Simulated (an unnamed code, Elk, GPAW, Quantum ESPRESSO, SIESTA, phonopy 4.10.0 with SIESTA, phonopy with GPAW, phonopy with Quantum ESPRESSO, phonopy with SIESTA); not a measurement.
# NaBe3 (Fm-3m): frozen phonons in the unit cell, part 2 of 2

Wanted: relaxed cell and Γ modes of NaBe3 (Fm-3m), from more than one program.

Quantum ESPRESSO 7.5; DFT PBE, scalar-relativistic, plane waves, JTH PAW pseudopotentials (first level; the others are named where they enter).

So far, highest optical zone-centre mode (no LO-TO term) (cm⁻¹): step 5 (from forces to phonons, Quantum ESPRESSO PBE (own cell)) 434; step 8 (from forces to phonons, GPAW PBE (own cell)) 425.

The structure was built from a prototype and need not be the compound's stable phase.

**11. Force constants by phonopy, SIESTA PBE TZP**

phonons.py reads:

```python
import numpy as np
import phonopy

ph = phonopy.load('phonopy_disp.yaml', produce_fc=False, is_nac=False)
f = np.load('forces.npy')
ph.forces = f - f.mean(axis=1, keepdims=True)
ph.produce_force_constants()
ph.symmetrize_force_constants()
ph.run_qpoints([[0, 0, 0]])
print('THz', np.round(ph.qpoints.frequencies[0], 3))
ph.set_irreps([0, 0, 0], degeneracy_tolerance=0.05)
ph.show_irreps()
```

The run is started by

```console
python phonons.py
```

Numbers from this step:

```
highest optical zone-centre mode (no LO-TO term) : 456.1 cm⁻¹
lowest optical zone-centre mode                  : 223.5 cm⁻¹
```

No LO-TO term; unit eigenvectors of the mass-weighted matrix. Modes at Γ, with each element's share of the kinetic energy:

| mode | frequency (cm⁻¹) | symmetry | Na % | Be % |
| --- | --- | --- | --- | --- |
| 1 | 0.0 | T1u | 46 | 54 |
| 2 | 0.0 | T1u | 46 | 54 |
| 3 | 0.0 | T1u | 46 | 54 |
| 4 | 223.5 | T2g | 0 | 100 |
| 5 | 223.5 | T2g | 0 | 100 |
| 6 | 223.5 | T2g | 0 | 100 |
| 7 | 375.3 | T1u | 29 | 71 |
| 8 | 375.3 | T1u | 29 | 71 |
| 9 | 375.3 | T1u | 29 | 71 |
| 10 | 456.1 | T1u | 25 | 75 |
| 11 | 456.1 | T1u | 25 | 75 |
| 12 | 456.1 | T1u | 25 | 75 |

The highest optical mode goes from 434 cm⁻¹ in the first level to 456 cm⁻¹ in the same cell.

**12. The two compared: Quantum ESPRESSO PBE JTH PAW 50 (own cell) and SIESTA PBE TZP**

Worked out from the results:

| Item | Value |
| --- | --- |
| root-mean-square difference | 19.39 cm⁻¹ |
| largest difference | 25.63 cm⁻¹ |

Optical modes, paired by symmetry label. Frequencies side by side, by row:

| q (reciprocal lattice) | mode | Quantum ESPRESSO PBE JTH PAW 50 (own cell) (cm⁻¹) | SIESTA PBE TZP (cm⁻¹) |
| --- | --- | --- | --- |
| 0 0 0 | 4 | 221.4 | 223.5 |
| 0 0 0 | 5 | 221.4 | 223.5 |
| 0 0 0 | 6 | 221.4 | 223.5 |
| 0 0 0 | 7 | 349.7 | 375.3 |
| 0 0 0 | 8 | 349.7 | 375.3 |
| 0 0 0 | 9 | 349.7 | 375.3 |
| 0 0 0 | 10 | 434.4 | 456.1 |
| 0 0 0 | 11 | 434.4 | 456.1 |
| 0 0 0 | 12 | 434.4 | 456.1 |

The largest difference on the solved modes is 25.6 cm⁻¹, 5.9 % of the first level's highest frequency, on a mode that goes from 350 to 375 cm⁻¹.

**13. Displaced cells, Elk PBE**

An all-electron basis needs no pseudopotential; its forces carry a basis error. Each shift is made both ways, which removes forces left at rest.

This step: DFT PBE, all-electron LAPW, scalar-relativistic valence (Elk 11.2.3 (patched)).

forces.py reads:

```python
import os
import numpy as np
from ase.io import read, write
from ase.calculators.elk import ELK, ElkProfile
from glob import glob

def calculator(label):
    return ELK(profile=ElkProfile(command='elk', sppath=os.path.abspath('species') + '/'), directory=label, tasks=[0], xctype=20, ngridk=np.array((12, 12, 12)),
               rgkmax=8.0, gmaxvr=14.0, lmaxo=8, lmaxapw=10, stype=3, swidth=0.00367, epspot=1e-8, epsengy=1e-6, maxscl=200, mixtype=3, nempty=6)

forces = []
for name in sorted(glob('POSCAR-*')):
    atoms = read(name, format='vasp')
    atoms.calc = calculator(name.replace('POSCAR', 'disp'))
    forces.append(atoms.get_forces())
    print(name, 'energy', round(atoms.get_potential_energy(), 6), 'eV  largest force', round(float(abs(forces[-1]).max()), 5), 'eV/A', flush=True)
np.save('forces.npy', np.array(forces))
```

POSCAR reads:

```
Na Be
 1.0000000000000000
    -2.8840924999999986    0.0000000000000000    2.8840924999999986
     0.0000000000000000    2.8840924999999982    2.8840924999999986
    -2.8840924999999986    2.8840924999999982    0.0000000000000000
 Na  Be 
   1   3
Direct
 -0.0000000000000000  0.0000000000000000  0.0000000000000000
  0.5000000000000000  0.5000000000000000  0.5000000000000000
  0.7500000000000001  0.7500000000000001  0.7500000000000001
  0.2500000000000000  0.2500000000000000  0.2500000000000000
```

displace.py reads:

```python
import phonopy
from phonopy.interface.calculator import read_crystal_structure, write_supercells_with_displacements

cell, info = read_crystal_structure('POSCAR', interface_mode='vasp')
ph = phonopy.Phonopy(cell, supercell_matrix=[1, 1, 1], primitive_matrix='P')
ph.generate_displacements(distance=0.03, is_plusminus=True)
write_supercells_with_displacements('vasp', ph.supercell, ph.supercells_with_displacements)
ph.save('phonopy_disp.yaml')
print(len(ph.supercells_with_displacements), 'displaced supercells of', len(ph.supercell), 'atoms')
```

The run is started by

```console
python displace.py
OMP_NUM_THREADS=2 python forces.py
```

The run was cut off at its time limit.

The time allotted to this level ran out, so this level gives no phonons.

**14. The ladder**

Results are set side by side.

Optical modes at the zone centre, no LO-TO term. Levels:

| level | volume (Å³/atom) | highest (cm⁻¹) | median (cm⁻¹) | lowest optical (cm⁻¹) | imaginary modes |
| --- | --- | --- | --- | --- | --- |
| Quantum ESPRESSO PBE JTH PAW 50 (own cell) | 11.99 | 434.4 | 349.7 | 221.4 | 0 |
| GPAW PBE 650 (own cell) | 12.02 | 425.5 | 335.5 | 172.1 | 0 |
| SIESTA PBE TZP | 11.99 | 456.1 | 375.3 | 223.5 | 0 |

The highest mode spans 425.5 to 456.1 cm⁻¹ over the rows.

**15. Outcome**

| Quantity | Value |
| --- | --- |
| space group after relaxation | Fm-3m |
| highest and lowest optical mode, Quantum ESPRESSO PBE JTH PAW 50 (own cell) | 434 and 221 cm⁻¹ |
| highest and lowest optical mode, GPAW PBE 650 (own cell) | 426 and 172 cm⁻¹ |
| highest and lowest optical mode, SIESTA PBE TZP | 456 and 224 cm⁻¹ |
| highest optical zone-centre mode (no LO-TO term) (first level) | 434.4 cm⁻¹ |

With Quantum ESPRESSO PBE the optical modes of NaBe3 at the zone centre run from 221 to 434 cm⁻¹, so it is stable at Γ. In the first level's cell, SIESTA PBE TZP misses Quantum ESPRESSO PBE JTH PAW 50 by 4.5 % of its highest frequency (root mean square). Each in its own relaxed cell, GPAW PBE 650 misses Quantum ESPRESSO PBE JTH PAW 50 by 6.9 % of its highest frequency (root mean square). GPAW PBE 650 (own cell) and SIESTA PBE TZP stand 9.6 % apart by the same measure. No phonons were obtained from Elk PBE. No row of the table has an imaginary mode at the zone centre; other wavevectors were not solved. These are harmonic frequencies at zero temperature: anharmonic shifts and linewidths and thermal expansion are left out. In a metal the frequencies hang on the k mesh and the smearing, most of all near Kohn anomalies. The runs are without spin polarisation, although the cell has an odd electron count or an open d or f shell, so a magnetic state was not tested. The structure is a hypothetical one, built on a prototype. The electrons are smeared by 0.1 eV in the forces, which acts like an electron temperature; in a metal or semimetal, modes can move by several per cent with it and with the k mesh.

[Host names and launcher messages were left out of these logs when they were recorded.]

[Logs are printed without paths, hosts, clocks, repeated set-up lines and the standing remarks that a program may print on its own settings, such as how far it seeks lower states.]

[Hosts, paths, dates, database ids (printed as entryN), source tags and the programs' standing remarks are cut or masked in the printed files.]
